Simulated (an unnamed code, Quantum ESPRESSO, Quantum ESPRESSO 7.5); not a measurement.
**2H-WTe2, layer by layer**

What does each added layer of 2H-WTe2 bring in screening, and what does it do to the gap?

Method: plane-wave DFT, PBE, GBRV ultrasoft pseudopotentials (geometry by the unnamed code with PAW datasets; geometry under PBE and PBE-D3(BJ)), in Quantum ESPRESSO 7.5.

### Step 1. The starting structure

The cell holds 3 atoms: 2 Te and 1 W. Its edges and angles: a = 3.550 Å, b = 3.550 Å, c = 20.984 Å, α = 90.0°, β = 90.0°, γ = 120.0°. It derives from WTe2. Vacuum lies along c.

### Step 2. Relaxation with the unnamed code, 1 layer

The geometry comes first, from a plane-wave PAW code, so that the later runs on this slab share one structure.

The input, input.yaml:

```yaml
crystal:
  lattice:
    - [3.55, 0.0, 0.0]
    - [-1.775, 3.0743901834, 0.0]
    - [0.0, 0.0, 20.9836318438]
  atoms:
    - { symbol: Te, position: [0.3333333333, 0.6666666667, 0.4050776369] }
    - { symbol: W, position: [0.0, 0.0, 0.5] }
    - { symbol: Te, position: [0.3333333333, 0.6666666667, 0.5949223631] }
kpoints:
  mp_grid: { grid: [12, 12, 1] }
hamiltonian:
  xc: pbe
scf:
  occupations: { method: fermi_dirac, width: 0.05 }
  convergence: { dr2_threshold: 1.0e-08 }
efield:
  axis: 3
  dipole_correction: true
  ramp_position: 0.97
  ramp_width: 0.04
relax:
  f_tol: 0.01
  cell: { fix: [c, alpha, beta] }
output:
  write_potential: true
  write_density: true
  volumetric_format: npy
```

Launch:

```console
dft run input.yaml --threads 4 --pin off --max-ram 16384MiB --backend cpu --events-out ev --progress --plain --runs-dir out
```

Numbers of over 12 decimals in the logs are rounded to 6 here.

The program printed:

```text
Warning: relax.cell: scf.convergence.dr2_threshold = 1e-8 eV is looser than the 3e-10 eV advised for a relaxation that steers and ends on the stress (1e-10 eV for each atom of the cell: 3). What an SCF threshold leaves in a stress goes as its square root, and in the free energy as the threshold itself, and one threshold admits the most on a small cell: [figures from the program's tests cut] Set scf.convergence.dr2_threshold to 3e-10 eV or tighter. The threshold is an SCF's pass mark: one that does not reach it within its budget of iterations ends unconverged, or closes short of it on a stop that the run arms, and scf.convergence.dr2_threshold's page says what that costs each kind of run
Engine: dft, aarch64-unknown-linux-gnu
Pseudopotentials: kind: paw
Pseudopotential: Te, paw, valence charge 16, recommended cutoff 420 eV (normal), Te.paw
Pseudopotential: W, paw, valence charge 14, recommended cutoff 420 eV (normal), W.paw
Functional definition: PBE
  parameter kappa = 0.804
  parameter beta = 0.066725
  exchange = pbe_x(kappa = kappa, mu = beta*pi^2/3)
  correlation = pbe_c(beta = beta)
Crystal: 3 atoms, lattice volume = 229.017 Å³
Basis set: ecut = 420 eV, 4433 PW (Γ), exchange–correlation on 48×48×288 points (8 copies of the dense FFT grid, shifted against one another)
Bands: 28, of which v1, the nominal top of the filled ones, is band 23 counted from 1 (22 counted from 0)
Symmetry: 6 space group operations
k-points: 19 of 144 (time reversal used)
Non-local potential: Te, projectors of the file, l = 0: 2, l = 1: 2, l = 2: 2, l = 3: 2
Non-local potential: W, projectors of the file, l = 0: 3, l = 1: 2, l = 2: 2, l = 3: 1
PAW form: soft (Blöchl's): semilocal exchange-correlation on the pseudo side does not see the compensation charge
PAW one-centre angular grid: Te, 590 points (default); XC on 64 Gauss nodes
PAW one-centre angular grid: W, 590 points (default); XC on 64 Gauss nodes
Initial density: superposition of atomic densities (neutral atoms: chi_scale 0, normalization atom), corrected by the library's trained network
Initial wavefunctions: pseudopotential atomic-orbital guess
Functional: x = pbe(κ = 0.804, μ = 0.219515), c = pbe(β = 0.066725)
SCF iter   1: F=—  HF=-24344.557144 eV  |F-HF|=—  |Δ(HF+E_count)|=         —  Δρ=2.72e-3  dr2=1.54e-2  ethr=1.77e-3  p=0.000 e·Å  D=8.09e-5 V/Å  ΔV_dip=-0.00 eV  dr2_dipole=2.49e-7  V_vac-E_F(+/−)=4.30/4.31 eV  ⟨swp⟩=9.4  Hψ=2683  notcnv=0
efield: sawtooth ramp at fractional position 0.9700 (set: `efield.ramp_position`, or a place that a band, a saddle search or an elastic batch's reference lends), width 0.0400; the density the first Hamiltonian is built on has a dipole p = 0.000 e·Å; the dipole correction subtracts the counter field D = 8.09e-5 V/Å, which shifts the + side's vacuum level by -0.00 eV against the − side's; the planar-averaged density in the ramp window peaks in size at 2.3e-5 e/Å³
preconditioner: auto → Resta (q_TF=auto, 2.088 Å⁻¹)  ε∞=3.2  [insulator: Δε(μ)=0.926 eV  Ē_g=6.972 eV  σ=0.050 eV  W_gap=1.00  n_scr=30 (ndim 8)  ℏωp=10.4 eV  f_vac=0.627  D(μ)=0.00/eV (n_scr^D=0)  ε∞_Penn≈3.2  vacuum switching on, ρ_ref=3.5e-3 e/Å³]
SCF iter   2: F=—  HF=-24344.560166 eV  |F-HF|=—  |Δ(HF+E_count)|=   3.02e-3  Δρ=1.48e-3  dr2=7.15e-3  ethr=3.34e-5  p=-0.000 e·Å  D=-4.35e-5 V/Å  ΔV_dip=0.00 eV  dr2_dipole=7.34e-7  V_vac-E_F(+/−)=4.22/4.22 eV  ⟨swp⟩=2.0  Hψ=929  notcnv=0  defer=2
SCF iter   3: F=—  HF=-24344.562180 eV  |F-HF|=—  |Δ(HF+E_count)|=   2.01e-3  Δρ=1.06e-3  dr2=7.90e-3  ethr=1.55e-5  p=0.000 e·Å  D=1.61e-4 V/Å  ΔV_dip=-0.00 eV  dr2_dipole=3.87e-6  V_vac-E_F(+/−)=4.08/4.08 eV  ⟨swp⟩=2.2  Hψ=736  notcnv=0  defer=2
SCF iter   4: F=—  HF=-24344.561783 eV  |F-HF|=—  |Δ(HF+E_count)|=   3.98e-4  Δρ=1.58e-4  dr2=1.07e-4  ethr=1.55e-5  p=-0.000 e·Å  D=-6.59e-5 V/Å  ΔV_dip=0.00 eV  dr2_dipole=6.58e-7  V_vac-E_F(+/−)=4.06/4.06 eV  ⟨swp⟩=2.1  Hψ=598  notcnv=0  defer=2
SCF iter   5: F=—  HF=-24344.561806 eV  |F-HF|=—  |Δ(HF+E_count)|=   2.31e-5  Δρ=5.94e-5  dr2=4.83e-5  ethr=2.33e-7  p=0.000 e·Å  D=2.70e-4 V/Å  ΔV_dip=-0.01 eV  dr2_dipole=1.22e-5  V_vac-E_F(+/−)=4.04/4.04 eV  ⟨swp⟩=2.1  Hψ=707  notcnv=0  defer=2
SCF iter   6: F=—  HF=-24344.561823 eV  |F-HF|=—  |Δ(HF+E_count)|=   1.78e-5  Δρ=6.46e-5  dr2=1.33e-4  ethr=1.05e-7  p=-0.001 e·Å  D=-5.27e-4 V/Å  ΔV_dip=0.01 eV  dr2_dipole=4.54e-5  V_vac-E_F(+/−)=4.04/4.03 eV  ⟨swp⟩=2.0  Hψ=618  notcnv=0  defer=2
SCF iter   7: F=—  HF=-24344.561814 eV  |F-HF|=—  |Δ(HF+E_count)|=   9.85e-6  Δρ=1.45e-5  dr2=1.04e-6  ethr=1.05e-7  p=0.000 e·Å  D=3.00e-5 V/Å  ΔV_dip=-0.00 eV  dr2_dipole=1.47e-7  V_vac-E_F(+/−)=4.03/4.03 eV  ⟨swp⟩=2.0  Hψ=599  notcnv=0  defer=2
SCF iter   8: F=—  HF=-24344.561873 eV  |F-HF|=—  |Δ(HF+E_count)|=   5.98e-5  Δρ=2.66e-6  dr2=1.99e-8  ethr=2.26e-9  p=0.000 e·Å  D=4.58e-6 V/Å  ΔV_dip=-0.00 eV  dr2_dipole=2.87e-11  V_vac-E_F(+/−)=4.03/4.03 eV  ⟨swp⟩=2.0  Hψ=693  notcnv=0  defer=2
SCF iter   9: F=-24344.561873 eV  HF=-24344.561873 eV  |F-HF|=3.17e-9  |Δ(HF+E_count)|=   2.56e-8  Δρ=5.60e-7  dr2=1.21e-9  ethr=2.17e-11  p=0.000 e·Å  D=2.69e-6 V/Å  ΔV_dip=-0.00 eV  dr2_dipole=1.51e-10  V_vac-E_F(+/−)=4.03/4.03 eV  ⟨swp⟩=9.8  Hψ=3352  notcnv=0
SCF 1 converged in 9 iterations: F = -24344.561873 eV  dr2 = 1.21e-9
  greatest PAW one-centre occupation: 1.000 electrons in one spin orbital (limit 2), on the W atom at site 1 (counted from 0), in its partial waves of l = 0
relax step   1: F+E_penalty+E_count = -24344.56187344 eV  Δ(F+E_penalty+E_count) = +0.000e0 eV  max|allowed force component| = 1.961e0 eV/Å  Δτ_max = 0.0000 Å  P = -3.020 GPa  Ω = 229.017 Å³  fix = [c, alpha, beta]  reactions: c -5.465 GPa  (9 SCF iters, accepted)
Crystal: 3 atoms, lattice volume = 226.801 Å³
Basis set: ecut = 420 eV, 4397 PW (Γ), exchange–correlation on 48×48×288 points (8 copies of the dense FFT grid, shifted against one another)
Initial density: handed on by an earlier stage of this run
Initial wavefunctions: those handed on with the density
iter 1 solved again at ethr=7.49e-4 eV; its pass at ethr=3.10e-3 eV (dr2=3.44e-1 eV) is discarded
SCF iter   1: F=—  HF=-24344.971736 eV  |F-HF|=—  |Δ(HF+E_count)|=         —  Δρ=8.78e-3  dr2=3.46e-1  ethr=7.49e-4  p=-0.000 e·Å  D=-1.86e-6 V/Å  ΔV_dip=0.00 eV  dr2_dipole=1.32e-10  V_vac-E_F(+/−)=4.26/4.26 eV  ⟨swp⟩=1.3  Hψ=3233  notcnv=0
[...]
SCF iter   7: F=—  HF=-24344.932575 eV  |F-HF|=—  |Δ(HF+E_count)|=   6.86e-9  Δρ=2.90e-6  dr2=2.04e-7  ethr=6.73e-10  p=-0.000 e·Å  D=-2.53e-5 V/Å  ΔV_dip=0.00 eV  dr2_dipole=6.26e-8  V_vac-E_F(+/−)=4.15/4.14 eV  ⟨swp⟩=2.0  Hψ=609  notcnv=0
SCF iter   8: F=—  HF=-24344.932575 eV  |F-HF|=—  |Δ(HF+E_count)|=   1.48e-8  Δρ=1.08e-6  dr2=2.45e-8  ethr=4.43e-10  p=-0.000 e·Å  D=-9.45e-6 V/Å  ΔV_dip=0.00 eV  dr2_dipole=7.35e-9  V_vac-E_F(+/−)=4.15/4.14 eV  ⟨swp⟩=1.3  Hψ=544  notcnv=0
SCF iter   9: F=-24344.932575 eV  HF=-24344.932575 eV  |F-HF|=5.31e-10  |Δ(HF+E_count)|=  6.37e-10  Δρ=2.46e-7  dr2=9.93e-10  ethr=2.17e-11  p=-0.000 e·Å  D=-2.62e-6 V/Å  ΔV_dip=0.00 eV  dr2_dipole=2.62e-10  V_vac-E_F(+/−)=4.14/4.14 eV  ⟨swp⟩=9.5  Hψ=3265  notcnv=0
SCF 3 converged in 9 iterations: F = -24344.932575 eV  dr2 = 9.93e-10
relax step   3: F+E_penalty+E_count = -24344.93257488 eV  Δ(F+E_penalty+E_count) = -1.441e-2 eV  max|allowed force component| = 1.028e-1 eV/Å  Δτ_max = 0.0232 Å  P = -0.216 GPa  Ω = 230.954 Å³  energy of the carried Pulay correction = -1.288e-4 eV  fix = [c, alpha, beta]  reactions: c -0.260 GPa  (9 SCF iters, accepted)
[...]
relax step   4: F+E_penalty+E_count = -24344.93364700 eV  Δ(F+E_penalty+E_count) = -1.072e-3 eV  max|allowed force component| = 4.839e-3 eV/Å  Δτ_max = 0.0044 Å  P = -0.010 GPa  Ω = 230.096 Å³  energy of the carried Pulay correction = -7.185e-5 eV  fix = [c, alpha, beta]  reactions: c -0.013 GPa  (8 SCF iters, accepted)
Initial wavefunctions: pseudopotential atomic-orbital guess (no wavefunctions were taken with the density)
iter 1 solved again at ethr=2.68e-7 eV; its pass at ethr=3.10e-3 eV (dr2=1.23e-4 eV) is discarded
SCF iter   1: F=—  HF=-24344.933008 eV  |F-HF|=—  |Δ(HF+E_count)|=         —  Δρ=4.31e-5  dr2=9.65e-8  ethr=2.68e-7  p=-0.000 e·Å  D=-3.70e-6 V/Å  ΔV_dip=0.00 eV  dr2_dipole=5.60e-10  V_vac-E_F(+/−)=4.15/4.15 eV  ⟨swp⟩=4.2  Hψ=4508  notcnv=0
efield: sawtooth ramp at fractional position 0.9700 (set: `efield.ramp_position`, or a place that a band, a saddle search or an elastic batch's reference lends), width 0.0400; the density the first Hamiltonian is built on has a dipole p = -0.000 e·Å; the dipole correction subtracts the counter field D = -3.70e-6 V/Å, which shifts the + side's vacuum level by +0.00 eV against the − side's; the planar-averaged density in the ramp window peaks in size at 3.9e-6 e/Å³
eigensolver tolerance schedule: the retry pair's looser diagonalisation over-reported the residual by 1275.07 of it (diagonalisation noise at 0.12 of the residual, at the tolerance the schedule requests for it); recorded, not acted on — ethr = c·dr2/N_el stays at c = 1.0e-1
preconditioner: auto → Resta (q_TF=auto, 2.086 Å⁻¹)  ε∞=2.9  [insulator: Δε(μ)=1.062 eV  Ē_g=7.459 eV  σ=0.050 eV  W_gap=1.00  n_scr=30 (ndim 8)  ℏωp=10.4 eV  f_vac=0.643  D(μ)=0.00/eV (n_scr^D=0)  ε∞_Penn≈2.9  vacuum switching on, ρ_ref=4.0e-3 e/Å³]
SCF iter   2: F=—  HF=-24344.933482 eV  |F-HF|=—  |Δ(HF+E_count)|=   4.74e-4  Δρ=2.16e-5  dr2=2.84e-8  ethr=2.10e-10  p=0.000 e·Å  D=1.45e-6 V/Å  ΔV_dip=-0.00 eV  dr2_dipole=8.46e-10  V_vac-E_F(+/−)=4.15/4.15 eV  ⟨swp⟩=3.5  Hψ=1209  notcnv=0
SCF iter   3: F=—  HF=-24344.933711 eV  |F-HF|=—  |Δ(HF+E_count)|=   2.29e-4  Δρ=3.14e-6  dr2=5.86e-8  ethr=2.17e-11  p=-0.000 e·Å  D=-1.37e-5 V/Å  ΔV_dip=0.00 eV  dr2_dipole=1.63e-8  V_vac-E_F(+/−)=4.15/4.15 eV  ⟨swp⟩=15.5  Hψ=4210  notcnv=0  recentre
SCF iter   4: F=-24344.933723 eV  HF=-24344.933722 eV  |F-HF|=1.66e-6  |Δ(HF+E_count)|=   1.07e-5  Δρ=7.98e-7  dr2=2.09e-9  ethr=2.17e-11  p=0.000 e·Å  D=6.96e-7 V/Å  ΔV_dip=-0.00 eV  dr2_dipole=4.75e-10  V_vac-E_F(+/−)=4.15/4.15 eV  ⟨swp⟩=9.2  Hψ=3669  notcnv=0
SCF 5 converged in 4 iterations: F = -24344.933723 eV  dr2 = 2.09e-9
relax step   5: F+E_penalty+E_count = -24344.93372342 eV  Δ(F+E_penalty+E_count) = -7.642e-5 eV  max|allowed force component| = 4.859e-3 eV/Å  Δτ_max = 0.0000 Å  P = -0.009 GPa  Ω = 230.096 Å³  fix = [c, alpha, beta]  reactions: c -0.012 GPa  stress off target by 7.44e-3 GPa on what of the cell is left free  SCF on the basis re-selected at this cell (its energy is not comparable with the rows above)  (4 SCF iters)
basis re-selected at this cell: Δ(F+E_penalty+E_count) = -7.642e-5 eV, ΔP = +0.001 GPa vs the last step (what re-selecting the basis moved, of the pressure what is left beyond the Pulay correction that the steps carried, after the strain that the cell walked since its last selection, with what the two solves' SCF thresholds leave and, on support functions, any second-order correction that the steps lacked; it is no m [...]
WARN: The input density's exchange-correlation potential varies sharply where the density is thin. Do not read a vacuum level from v_tot or v_xc, or from such a field of the output density. On a cell that repeats whose density bears no net charge and no dipole along the vacuum's axis use v_es (v_loc + v_h of the components); under efield.dipole_correction with no amplitude use v_es + v_field, which holds any external [...]
SCF converged after 4 iterations
Free energy (F): -24344.933723 eV
Harris-Foulkes:  -24344.933722 eV  (|F-HF|=1.66e-6)
Internal energy: -24344.933723 eV  (E = F + TS)
E sigma→0 (E₀):  -24344.933723 eV
Entropy (-TS):   -0.000001 eV (-0.000 meV/atom)
Fermi energy:    1.568045 eV
Dipole field:    D = -0.000027 V/Å  (p = -0.000034 e·Å, saw-weighted, corrected)
Work function:   Φ+ = 4.1465 eV   Φ− = 4.1460 eV
Levels:          The Fermi level and band energies are counted from a zero that moves with the ramp; work functions are not
--- Per-component energies (eV) ---
  E_band       = -1142.705296
  E_kinetic    = 811.665171
  E_local      = -36080.512454  (includes V_loc(G=0)·N_el)
  E_nonlocal   = -618.348266
  E_hartree    = 18038.994288
  E_xc         = -515.113294
  E_vxc        = -446.618550  (∫ρ·V_xc dr)
  E_paw        = -17888.440197  (= ΣΔE_a)
  E_vpaw       = -886.884472  (= ΣTr[D̂ρ^β])
  E_aug_tail   = -0.000439  (compensation charges beyond the density's cutoff)
  E_efield     = 0.000000  (sawtooth field / dipole correction)
  E_vefield    = 0.000257  (∫n·V_field dr)
  E_ewald      = 11906.821467
  E_smearing   = -0.000001  (= −TS)
  E_closure    = -0.000000  (closes the sum)
  Σ components = -24344.933723   (vs F -24344.933723, Δ=0.00e0)
--- Forces (eV/Å), atoms counted from 1 ---
  atom   1  Te    -0.00000000    -0.00000000     0.00484421
  atom   2  W      0.00000000     0.00000000     0.00002137
  atom   3  Te     0.00000000    -0.00000000    -0.00485632
  max |Σ_I F_I| component: 9.26e-6 eV/Å
--- Stress (GPa, compression-positive) ---
       -0.007437       0.000000      -0.000000
        0.000000      -0.007437       0.000000
       -0.000000       0.000000      -0.012312
  P = ⅓ Tr σ = -0.0091 GPa (-0.091 kbar)
--- Band table (eV; the first three rows and the last of 19) ---
  k-point 0: bands = [... 19 lower, -0.7806, 0.1232, 0.1232, 0.5233, 4.0652, 4.0652, 4.3297, 4.3297, ... 1 higher]
  k-point 1: bands = [... 19 lower, -0.6994, -0.0211, 0.1339, 0.5126, 3.7196, 3.7606, 4.1333, 4.1827, ... 1 higher]
  k-point 2: bands = [... 19 lower, -0.4714, -0.3685, -0.0230, 0.4155, 2.9931, 3.3229, 3.6894, 4.4414, ... 1 higher]
  k-point 18: bands = [... 19 lower, -2.1599, -2.1433, -0.8552, 1.0349, 2.0969, 3.1091, 3.8479, 5.2543, ... 1 higher]
--- Relaxed structure (4 steps of the walk, 4 accepted, 1 SCFs on fresh bases) ---
  F+E_penalty+E_count = -24344.93372342 eV   max|allowed force component| = 4.859e-3 eV/Å   (the final SCF, on the basis selected at the relaxed cell)
  cell:  # Å, volume = 230.0957 Å³
    - [3.558350, 0, 0]
    - [-1.779175, 3.081621, 0]
    - [0, 0, 20.9836318438]
  atoms:
    - { symbol: Te, position: [0.333333, 0.666667, 0.413547] }
    - { symbol: W, position: [0, -2.8783561326477374e-17, 0.500000] }
    - { symbol: Te, position: [0.333333, 0.666667, 0.586453] }
```

The job ended after 15 s (4 threads of Arm Neoverse V1, shared host; peak memory 0.57 GiB; 56 s of CPU time).

Step by step:

| step | energy less that of the first step (eV) | largest force component (eV/Å) | pressure (GPa) | volume (Å³) |
| --- | --- | --- | --- | --- |
| 1 | 0.0000 | 1.9608 | -3.02 | 229.02 |
| 2 | -0.3563 | 0.4247 | 0.89 | 226.80 |
| 3 | -0.3707 | 0.1028 | -0.22 | 230.95 |
| 4 | -0.3718 | 0.0048 | -0.01 | 230.10 |
| 5* | -0.3718 | 0.0049 | -0.01 | 230.10 |

Relaxation steps marked * repeat the geometry before them on a plane-wave basis chosen anew for their cell, so energy and pressure can jump there.

| cell as run | before | after | change |
| --- | --- | --- | --- |
| a (Å) | 3.550 | 3.558 | +0.2 % |
| b (Å) | 3.550 | 3.558 | +0.2 % |

The atoms that moved most (Å, along periodic axes as changes of fractional coordinates times the final cell, across vacuum about the mean position):

| atom | dx | dy | dz | length |
| --- | --- | --- | --- | --- |
| Te1 | 0.000 | 0.000 | 0.178 | 0.178 |
| Te3 | 0.000 | 0.000 | -0.178 | 0.178 |

Final coordinates:

```xyz
3
Lattice="3.5583 0.0000 0.0000 -1.7792 3.0816 0.0000 0.0000 0.0000 20.9836" Properties=species:S:1:pos:R:3
Te    0.0000    2.0544    8.6777
W     0.0000    0.0000   10.4918
Te    0.0000    2.0544   12.3059
```

Read from the output:

| Property | Result |
| --- | --- |
| free energy | -24344.9337 eV |
| Fermi energy | 1.568 eV |
| gap by band count | 1.062 eV |
| symmetry operations | 6 |
| dipole along the normal | -3.39e-5 e·Å |
| vacuum level at the upper face over a Fermi level inside the gap | 4.147 eV |
| vacuum level at the lower face over a Fermi level inside the gap | 4.146 eV |

[end of part 1 of 8]

[Logs are printed without paths, hosts, clocks, repeated set-up lines and the standing remarks that a program may print on its own settings, such as how far it seeks lower states.]

[Hosts, paths, dates, database ids (printed as entryN), source tags and the programs' standing remarks are cut or masked in the printed files.]

[Maps of the electrostatic potential energy from the unnamed code leave out the sawtooth potential of an applied field or a dipole correction, so their vacuum need not be flat; planar profiles and work functions include it.]
